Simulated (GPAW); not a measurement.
# 1T-MgBr2 monolayer: work function by functional and basis

Wanted: work functions and dipole of 1T-MgBr2 monolayer, with the cost of each level. Where a layer proves gapped, the work function hangs on where the smearing puts the Fermi level, and the band edges take its place.

Calculated with GPAW 26.7.0; GPAW, PAW setups; layer in a repeated cell with vacuum, relaxation of atoms and in-plane cell, in the first sound run; inputs show where later runs differ.

### 1. Set-up

The cell holds 3 atoms: 2 Br and 1 Mg. Its edges and angles: a = 3.880 Å, b = 3.880 Å, c = 16.476 Å, α = 90.0°, β = 90.0°, γ = 120.0°. Vacuum lies along c.

### 2. Relaxing the atoms

Forces are removed first; all later runs use this geometry.

The input, run.py:

```python
import json
import numpy as np
from ase import Atoms
from ase.filters import FrechetCellFilter
from ase.optimize import BFGS
from gpaw import GPAW, PW

slab = Atoms(
    ['Br', 'Mg', 'Br'],
    positions=[
        [1.94000, 1.12006, 7.00000],
        [0.00000, 0.00000, 8.23811],
        [-0.00000, 2.24012, 9.47621]],
    cell=[[3.88, 0.0, 0.0], [-1.94, 3.36018, 0.0], [0.0, 0.0, 16.4762]],
    pbc=[True, True, True])

slab.calc = GPAW(mode=PW(600), xc='PBE', kpts={'size': (9, 9, 1), 'gamma': True},
                 occupations={'name': 'fermi-dirac', 'width': 0.05}, nbands='200%',
                 convergence={'density': 1e-05}, maxiter=200,
                 symmetry={'tolerance': 1e-3}, txt='slab.txt')
result = {}
# The in-plane cell is free; stress needs a cell that repeats along all three vectors
path = []
opt = BFGS(FrechetCellFilter(slab, mask=[1, 1, 0, 0, 0, 1]), maxstep=0.2)
opt.attach(lambda: path.append((slab.get_potential_energy(), slab.positions.tolist(), slab.get_forces().tolist())))
result['relaxed'] = bool(opt.run(fmax=0.02, steps=45))
result['path'] = path
result['cell'] = slab.cell.tolist()
print('in-plane lattice', slab.cell.cellpar().round(4)[[0, 1, 5]])
energy = slab.get_potential_energy()
fermi = slab.calc.get_fermi_level()
v = slab.calc.get_electrostatic_potential().mean((0, 1)) - fermi
n = slab.calc.get_pseudo_density().mean((0, 1))
L = slab.cell[2, 2]
z = np.arange(len(v)) * L / len(v)
low, high = slab.positions[:, 2].min(), slab.positions[:, 2].max()
below, above = np.interp([low - 4.8, high + 4.8], z, v)
slopes = [np.interp(x, z, np.gradient(v, z)) for x in (low - 4.8, high + 4.8)]
eps = np.array([[slab.calc.get_eigenvalues(k, s) for k in range(len(slab.calc.get_ibz_k_points()))]
                for s in range(slab.calc.get_number_of_spins())]) - fermi
top, bottom = eps[eps < 0].max(), eps[eps > 0].min()
dipole = slab.get_dipole_moment()[2]
print(f'energy {energy:.4f} eV, Fermi level {fermi:.4f} eV, dipole {dipole:.5f} e A')
print(f'potential 4.8 A off the faces, from the Fermi level: lower {below:.4f} eV, upper {above:.4f} eV')
print(f'slope of the potential there: lower {slopes[0]:.5f}, upper {slopes[1]:.5f} eV/A')
print(f'nearest levels on the mesh: {top:.4f} and {bottom:.4f} eV')
print('magnetic moment', round(slab.get_magnetic_moment(), 3))
result.update(energy=energy, fermi=fermi, dipole=dipole, below=below, above=above, slopes=slopes, edges=[top, bottom],
              z=z.tolist(), v=v.tolist(), n=n.tolist(), positions=slab.positions.tolist(),
              forces=slab.get_forces(apply_constraint=False).tolist(), moments=slab.get_magnetic_moments().tolist())
json.dump(result, open('result.json', 'w'))
```

Started as:

```
$ OMP_NUM_THREADS=1 OPENBLAS_NUM_THREADS=1 python run.py
```

What it wrote:

```text
Step          Energy          fmax
BFGS:    0       -8.915502        1.882427
BFGS:    1       -9.039526        1.576785
BFGS:    2       -9.332455        0.433813
BFGS:    3       -9.349674        0.240445
BFGS:    4       -9.354517        0.291036
BFGS:    5       -9.361466        0.316121
BFGS:    6       -9.373364        0.286392
BFGS:    7       -9.384392        0.171692
BFGS:    8       -9.389785        0.071714
BFGS:    9       -9.390678        0.009255
in-plane lattice [  3.8781   3.8781 120.    ]
energy -9.3907 eV, Fermi level -2.2367 eV, dipole 0.00008 e A
potential 4.8 A off the faces, from the Fermi level: lower 5.3712 eV, upper 5.3709 eV
slope of the potential there: lower 0.00007, upper 0.00011 eV/A
nearest levels on the mesh: -2.0454 and 2.7312 eV
magnetic moment 0.0
```

It took 6 min on 1 thread of Arm Neoverse V2, shared host; peak memory 0.33 GiB.

This step gave:

| Item | Value |
| --- | --- |
| dipole along the normal | 8.35e-5 e·Å |
| levels nearest the Fermi level on the mesh | -2.045, 2.731 eV from the Fermi level |

Electrostatic potential energy of an electron (without an applied field's), less the Fermi level, planar mean against z:

| z (Å) | electrostatic potential energy of an electron (without an applied field's), less the Fermi level, planar mean (eV) |
| --- | --- |
| 0.0 | 5.37 |
| 0.5 | 5.37 |
| 1.0 | 5.37 |
| 1.5 | 5.37 |
| 2.0 | 5.37 |
| 2.5 | 5.37 |
| 3.0 | 5.37 |
| 3.5 | 5.37 |
| 4.0 | 5.36 |
| 4.5 | 5.34 |
| 5.0 | 5.20 |
| 5.5 | 4.50 |
| 6.0 | 1.15 |
| 6.5 | -8.79 |
| 7.0 | -8.98 |
| 7.5 | -2.54 |
| 8.0 | -4.77 |
| 8.5 | -4.59 |
| 9.0 | -2.61 |
| 9.5 | -9.40 |
| 10.0 | -8.28 |
| 10.5 | 1.42 |
| 11.0 | 4.56 |
| 11.5 | 5.21 |
| 12.0 | 5.34 |
| 12.5 | 5.36 |
| 13.0 | 5.37 |
| 13.5 | 5.37 |
| 14.0 | 5.37 |
| 14.5 | 5.37 |
| 15.0 | 5.37 |
| 15.5 | 5.37 |
| 16.0 | 5.37 |

Pseudo valence density, planar mean against z:

| z (Å) | pseudo valence density, planar mean (e/Å³) |
| --- | --- |
| 0.00 | 0 |
| 0.51 | 0 |
| 0.86 | 0 |
| 1.37 | 0 |
| 1.72 | 0 |
| 2.23 | 1.5e-6 |
| 2.57 | 4.3e-6 |
| 3.09 | 2.2e-5 |
| 3.60 | 1.1e-4 |
| 3.95 | 3.4e-4 |
| 4.46 | 0.00176 |
| 4.81 | 0.00530 |
| 5.32 | 0.0279 |
| 5.66 | 0.0816 |
| 6.18 | 0.270 |
| 6.69 | 0.298 |
| 7.04 | 0.339 |
| 7.55 | 0.238 |
| 7.89 | 0.473 |
| 8.41 | 0.864 |
| 8.75 | 0.263 |
| 9.27 | 0.330 |
| 9.61 | 0.315 |
| 10.13 | 0.310 |
| 10.64 | 0.133 |
| 10.98 | 0.0481 |
| 11.50 | 0.00922 |
| 11.84 | 0.00305 |
| 12.36 | 5.9e-4 |
| 12.70 | 2.0e-4 |
| 13.22 | 3.8e-5 |
| 13.73 | 7.5e-6 |
| 14.07 | 2.6e-6 |
| 14.59 | 0 |
| 14.93 | 0 |
| 15.45 | 0 |
| 15.79 | 0 |
| 16.30 | 0 |

The relaxation lowered the energy of the cell by 0.475 eV (energies extrapolated to zero smearing; the optimiser's log prints free energies). The largest force left on a free atom is 0.0093 eV/Å.

### 3. Plane waves, PBE

The work function is the vacuum plateau of the electrostatic potential less the Fermi level; a dipole layer lets the two faces have plateaus of their own.

This step: GPAW, PAW setups; slab in vacuum (GPAW 26.7.0).

The cell differs from the one that the last finished run ended in (c 16.476 → 17.020 Å).

run.py, as its differences from that of step 2:

```diff
@@ -3,4 +3,2 @@
 from ase import Atoms
-from ase.filters import FrechetCellFilter
-from ase.optimize import BFGS
 from gpaw import GPAW, PW
@@ -10,21 +8,14 @@
     positions=[
-        [1.94000, 1.12006, 7.00000],
-        [0.00000, 0.00000, 8.23811],
-        [-0.00000, 2.24012, 9.47621]],
-    cell=[[3.88, 0.0, 0.0], [-1.94, 3.36018, 0.0], [0.0, 0.0, 16.4762]],
-    pbc=[True, True, True])
+        [1.93905, 1.11951, 7.00000],
+        [0.00000, -0.00000, 8.50980],
+        [-0.00000, 2.23902, 10.01960]],
+    cell=[[3.8781, 0.0, 0.0], [-1.93905, 3.35854, 0.0], [0.0, 0.0, 17.0196]],
+    pbc=[True, True, False])
 
-slab.calc = GPAW(mode=PW(600), xc='PBE', kpts={'size': (9, 9, 1), 'gamma': True},
+slab.calc = GPAW(mode=PW(400), xc='PBE', kpts={'size': (9, 9, 1), 'gamma': True},
                  occupations={'name': 'fermi-dirac', 'width': 0.05}, nbands='200%',
                  convergence={'density': 1e-05}, maxiter=200,
+                 poissonsolver={'dipolelayer': 'xy'},
                  symmetry={'tolerance': 1e-3}, txt='slab.txt')
 result = {}
-# The in-plane cell is free; stress needs a cell that repeats along all three vectors
-path = []
-opt = BFGS(FrechetCellFilter(slab, mask=[1, 1, 0, 0, 0, 1]), maxstep=0.2)
-opt.attach(lambda: path.append((slab.get_potential_energy(), slab.positions.tolist(), slab.get_forces().tolist())))
-result['relaxed'] = bool(opt.run(fmax=0.02, steps=45))
-result['path'] = path
-result['cell'] = slab.cell.tolist()
-print('in-plane lattice', slab.cell.cellpar().round(4)[[0, 1, 5]])
 energy = slab.get_potential_energy()
```

What it wrote:

```text
energy -9.3315 eV, Fermi level -1.9116 eV, dipole -0.00003 e A
potential 4.8 A off the faces, from the Fermi level: lower 4.9460 eV, upper 4.9460 eV
slope of the potential there: lower -0.00001, upper 0.00001 eV/A
nearest levels on the mesh: -2.4704 and 2.3057 eV
magnetic moment 0.0
```

Wall time 21 s (1 thread); peak memory 0.18 GiB.

This step gave:

```
dipole along the normal                    : -2.54e-5 e·Å
levels nearest the Fermi level on the mesh : -2.470, 2.306 eV from the Fermi level
upper work function                        : 4.946 eV
lower work function                        : 4.946 eV
upper ionisation energy                    : 7.416 eV
```

Table of electrostatic potential energy of an electron (without an applied field's), less the Fermi level, planar mean by z:

| z (Å) | electrostatic potential energy of an electron (without an applied field's), less the Fermi level, planar mean (eV) |
| --- | --- |
| 0.0 | 4.95 |
| 0.5 | 4.95 |
| 1.0 | 4.95 |
| 1.5 | 4.95 |
| 2.0 | 4.95 |
| 2.5 | 4.95 |
| 3.0 | 4.95 |
| 3.5 | 4.95 |
| 4.0 | 4.94 |
| 4.5 | 4.93 |
| 5.0 | 4.87 |
| 5.5 | 4.58 |
| 6.0 | 3.12 |
| 6.5 | -3.13 |
| 7.0 | -12.0 |
| 7.5 | -5.46 |
| 8.0 | -3.25 |
| 8.5 | -6.25 |
| 9.0 | -3.36 |
| 9.5 | -5.16 |
| 10.0 | -12.1 |
| 10.5 | -3.56 |
| 11.0 | 3.00 |
| 11.5 | 4.56 |
| 12.0 | 4.87 |
| 12.5 | 4.93 |
| 13.0 | 4.94 |
| 13.5 | 4.95 |
| 14.0 | 4.95 |
| 14.5 | 4.95 |
| 15.0 | 4.95 |
| 15.5 | 4.95 |
| 16.0 | 4.95 |
| 16.5 | 4.95 |

Pseudo valence density, planar mean against z:

| z (Å) | pseudo valence density, planar mean (e/Å³) |
| --- | --- |
| 0.00 | 0 |
| 0.64 | 0 |
| 1.06 | 0 |
| 1.70 | 0 |
| 2.34 | 1.8e-6 |
| 2.98 | 5.7e-6 |
| 3.40 | 2.4e-5 |
| 4.04 | 1.9e-4 |
| 4.68 | 0.00148 |
| 5.32 | 0.0116 |
| 5.74 | 0.0452 |
| 6.38 | 0.245 |
| 7.02 | 0.300 |
| 7.45 | 0.335 |
| 8.08 | 0.343 |
| 8.72 | 0.768 |
| 9.36 | 0.281 |
| 9.79 | 0.331 |
| 10.42 | 0.307 |
| 11.06 | 0.0870 |
| 11.49 | 0.0230 |
| 12.13 | 0.00293 |
| 12.76 | 3.8e-4 |
| 13.40 | 5.1e-5 |
| 13.83 | 1.4e-5 |
| 14.47 | 0 |
| 15.10 | 1.1e-6 |
| 15.74 | 0 |
| 16.17 | 0 |
| 16.81 | 0 |

The layer is gapped, so the Fermi level lies somewhere inside the gap, set by smearing and numerics, and these work functions are no property of the material; the band edges below the vacuum level are. The potential is flat to 1.4e-5 eV/Å where it is read, so the vacuum is wide enough.

### 4. Self-consistent run: xc = "vdW-DF2"

The same geometry under vdW-DF2, to see how far the functional moves the levels against the vacuum (the van der Waals functionals take revPBE setups).

run.py, as its differences from that of step 3:

```diff
@@ -14,3 +14,3 @@
 
-slab.calc = GPAW(mode=PW(400), xc='PBE', kpts={'size': (9, 9, 1), 'gamma': True},
+slab.calc = GPAW(mode=PW(400), xc='vdW-DF2', kpts={'size': (9, 9, 1), 'gamma': True},
                  occupations={'name': 'fermi-dirac', 'width': 0.05}, nbands='200%',
```

What it wrote:

```text
energy -166.0498 eV, Fermi level -1.9674 eV, dipole -0.00003 e A
potential 4.8 A off the faces, from the Fermi level: lower 5.1019 eV, upper 5.1019 eV
slope of the potential there: lower -0.00006, upper 0.00006 eV/A
nearest levels on the mesh: -2.6323 and 1.9470 eV
magnetic moment 0.0
```

Wall time 31 s (1 thread); peak memory 0.32 GiB.

Numbers from this step:

```yaml
levels_nearest_the_fermi_level_on_the_mesh: -2.632, 1.947 eV from the Fermi level
upper_work_function: 5.102 eV
lower_work_function: 5.102 eV
upper_ionisation_energy: 7.734 eV
```

Table of electrostatic potential energy of an electron (without an applied field's), less the Fermi level, planar mean by z:

| z (Å) | electrostatic potential energy of an electron (without an applied field's), less the Fermi level, planar mean (eV) |
| --- | --- |
| 0 | 5.10 |
| 1 | 5.10 |
| 2 | 5.10 |
| 3 | 5.10 |
| 4 | 5.10 |
| 5 | 5.01 |
| 6 | 3.14 |
| 7 | -12.1 |
| 8 | -3.53 |
| 9 | -3.64 |
| 10 | -12.2 |
| 11 | 3.02 |
| 12 | 5.01 |
| 13 | 5.10 |
| 14 | 5.10 |
| 15 | 5.10 |
| 16 | 5.10 |

Pseudo valence density, planar mean against z:

z (Å), pseudo valence density, planar mean (e/Å³) and a bar from the least value:
```
     0.00       0.00 
     0.43       0.00 
     0.85       0.00 
     1.28       0.00 
     1.91       0.00 
     2.34       0.00 
     2.77       0.00 
     3.19       0.00 
     3.62       0.00 
     4.04       0.00 
     4.47       0.00 
     4.89       0.00 
     5.53       0.02 #
     5.96       0.09 ###
     6.38       0.24 ##########
     6.81       0.31 ############
     7.23       0.33 #############
     7.66       0.28 ###########
     8.08       0.34 #############
     8.72       0.77 ##############################
     9.15       0.23 #########
     9.57       0.34 #############
    10.00       0.30 ############
    10.42       0.31 ############
    10.85       0.16 ######
    11.28       0.05 ##
    11.91       0.01 
    12.34       0.00 
    12.76       0.00 
    13.19       0.00 
    13.62       0.00 
    14.04       0.00 
    14.47       0.00 
    14.89       0.00 
    15.53       0.00 
    15.96       0.00 
    16.38       0.00 
    16.81       0.00
```

Force by atom:

| atom | x (eV/Å) | y (eV/Å) | z (eV/Å) | size |
| --- | --- | --- | --- | --- |
| Br1 | 0.000 | 0.000 | -0.227 | 0.227 |
| Mg2 | 0.000 | 0.000 | 0.000 | 0.000 |
| Br3 | 0.000 | 0.000 | 0.227 | 0.227 |

The highest filled level lies 2.63 eV under the Fermi level, so the ionisation energy from the upper face is 5.102 + 2.63 = 7.734 eV, against 7.416 eV in the base run.

### 5. Self-consistent run: xc = "LDA"

The same geometry under LDA, to see how far the functional moves the levels against the vacuum.

run.py, as its differences from that of step 4:

```diff
@@ -14,3 +14,3 @@
 
-slab.calc = GPAW(mode=PW(400), xc='vdW-DF2', kpts={'size': (9, 9, 1), 'gamma': True},
+slab.calc = GPAW(mode=PW(400), xc='LDA', kpts={'size': (9, 9, 1), 'gamma': True},
                  occupations={'name': 'fermi-dirac', 'width': 0.05}, nbands='200%',
```

What it wrote:

```text
energy -10.5101 eV, Fermi level -2.1861 eV, dipole -0.00003 e A
potential 4.8 A off the faces, from the Fermi level: lower 5.2071 eV, upper 5.2071 eV
slope of the potential there: lower -0.00001, upper 0.00001 eV/A
nearest levels on the mesh: -2.4094 and 2.1184 eV
magnetic moment 0.0
```

The job ended after 21 s (1 thread; peak memory 0.18 GiB).

This step gave:

- dipole along the normal: -2.57e-5 e·Å
- levels nearest the Fermi level on the mesh: -2.409, 2.118 eV from the Fermi level
- upper work function: 5.207 eV
- lower work function: 5.207 eV
- upper ionisation energy: 7.616 eV

The highest filled level lies 2.41 eV under the Fermi level, so the ionisation energy from the upper face is 5.207 + 2.41 = 7.616 eV, against 7.416 eV in the base run.

### 6. Self-consistent run: xc = "RPBE"

The same geometry under RPBE, to see how far the functional moves the levels against the vacuum.

run.py, as its differences from that of step 5:

```diff
@@ -14,3 +14,3 @@
 
-slab.calc = GPAW(mode=PW(400), xc='LDA', kpts={'size': (9, 9, 1), 'gamma': True},
+slab.calc = GPAW(mode=PW(400), xc='RPBE', kpts={'size': (9, 9, 1), 'gamma': True},
                  occupations={'name': 'fermi-dirac', 'width': 0.05}, nbands='200%',
```

What it wrote:

```text
energy -8.7032 eV, Fermi level -1.8059 eV, dipole -0.00003 e A
potential 4.8 A off the faces, from the Fermi level: lower 4.8491 eV, upper 4.8491 eV
slope of the potential there: lower -0.00002, upper 0.00002 eV/A
nearest levels on the mesh: -2.5045 and 2.4243 eV
magnetic moment 0.0
```

Wall time 22 s (1 thread); peak memory 0.18 GiB.

Numbers from this step:

```
dipole along the normal                    : -2.53e-5 e·Å
levels nearest the Fermi level on the mesh : -2.505, 2.424 eV from the Fermi level
upper work function                        : 4.849 eV
lower work function                        : 4.849 eV
upper ionisation energy                    : 7.354 eV
```

The highest filled level lies 2.50 eV under the Fermi level, so the ionisation energy from the upper face is 4.849 + 2.50 = 7.354 eV, against 7.416 eV in the base run.

### 7. OptPBE vdW: xc = "optPBE-vdW"

The same geometry under optPBE-vdW, to see how far the functional moves the levels against the vacuum (the van der Waals functionals take revPBE setups).

run.py, as its differences from that of step 6:

```diff
@@ -14,3 +14,3 @@
 
-slab.calc = GPAW(mode=PW(400), xc='RPBE', kpts={'size': (9, 9, 1), 'gamma': True},
+slab.calc = GPAW(mode=PW(400), xc='optPBE-vdW', kpts={'size': (9, 9, 1), 'gamma': True},
                  occupations={'name': 'fermi-dirac', 'width': 0.05}, nbands='200%',
```

What it wrote:

```text
energy -38.3576 eV, Fermi level -1.9388 eV, dipole -0.00003 e A
potential 4.8 A off the faces, from the Fermi level: lower 5.0289 eV, upper 5.0289 eV
slope of the potential there: lower -0.00003, upper 0.00003 eV/A
nearest levels on the mesh: -2.5944 and 2.1907 eV
magnetic moment 0.0
```

Run time: 31 s. Hardware: 1 thread; peak memory 0.32 GiB.

This step gave:

- dipole along the normal: -2.54e-5 e·Å
- levels nearest the Fermi level on the mesh: -2.594, 2.191 eV from the Fermi level
- upper work function: 5.029 eV
- lower work function: 5.029 eV
- upper ionisation energy: 7.623 eV

The electrostatic potential energy of an electron (without an applied field's), less the Fermi level, planar mean by z:

z (Å), electrostatic potential energy of an electron (without an applied field's), less the Fermi level, planar mean (eV) and a bar from the least value:
```
      0.0        5.0 ##############################
      0.5        5.0 ##############################
      1.0        5.0 ##############################
      1.5        5.0 ##############################
      2.0        5.0 ##############################
      2.5        5.0 ##############################
      3.0        5.0 ##############################
      3.5        5.0 ##############################
      4.0        5.0 ##############################
      4.5        5.0 ##############################
      5.0        4.9 ##############################
      5.5        4.6 #############################
      6.0        3.1 ###########################
      6.5       -3.2 ################
      7.0      -12.1 
      7.5       -5.6 ############
      8.0       -3.4 ###############
      8.5       -6.4 ##########
      9.0       -3.5 ###############
      9.5       -5.3 ############
     10.0      -12.2 
     10.5       -3.6 ###############
     11.0        3.0 ##########################
     11.5        4.6 #############################
     12.0        4.9 ##############################
     12.5        5.0 ##############################
     13.0        5.0 ##############################
     13.5        5.0 ##############################
     14.0        5.0 ##############################
     14.5        5.0 ##############################
     15.0        5.0 ##############################
     15.5        5.0 ##############################
     16.0        5.0 ##############################
     16.5        5.0 ##############################
```

The highest filled level lies 2.59 eV under the Fermi level, so the ionisation energy from the upper face is 5.029 + 2.59 = 7.623 eV, against 7.416 eV in the base run.

### 8. Self-consistent run: xc = "revPBE"

The same geometry under revPBE, to see how far the functional moves the levels against the vacuum.

run.py, as its differences from that of step 7:

```diff
@@ -14,3 +14,3 @@
 
-slab.calc = GPAW(mode=PW(400), xc='optPBE-vdW', kpts={'size': (9, 9, 1), 'gamma': True},
+slab.calc = GPAW(mode=PW(400), xc='revPBE', kpts={'size': (9, 9, 1), 'gamma': True},
                  occupations={'name': 'fermi-dirac', 'width': 0.05}, nbands='200%',
```

What it wrote:

```text
energy -8.7445 eV, Fermi level -1.8106 eV, dipole -0.00003 e A
potential 4.8 A off the faces, from the Fermi level: lower 4.8443 eV, upper 4.8443 eV
slope of the potential there: lower -0.00002, upper 0.00002 eV/A
nearest levels on the mesh: -2.5007 and 2.4274 eV
magnetic moment 0.0
```

Elapsed: 22 s, on 1 thread; peak memory 0.19 GiB.

This step gave:

* levels nearest the Fermi level on the mesh: -2.501, 2.427 eV from the Fermi level
* upper work function: 4.844 eV
* lower work function: 4.844 eV
* upper ionisation energy: 7.345 eV

The highest filled level lies 2.50 eV under the Fermi level, so the ionisation energy from the upper face is 4.844 + 2.50 = 7.345 eV, against 7.416 eV in the base run.

[end of part 1 of 2]

[Logs are printed without paths, hosts, clocks, repeated set-up lines and the standing remarks that a program may print on its own settings, such as how far it seeks lower states.]

[Hosts, paths, dates, database ids (printed as entryN), source tags and the programs' standing remarks are cut or masked in the printed files.]
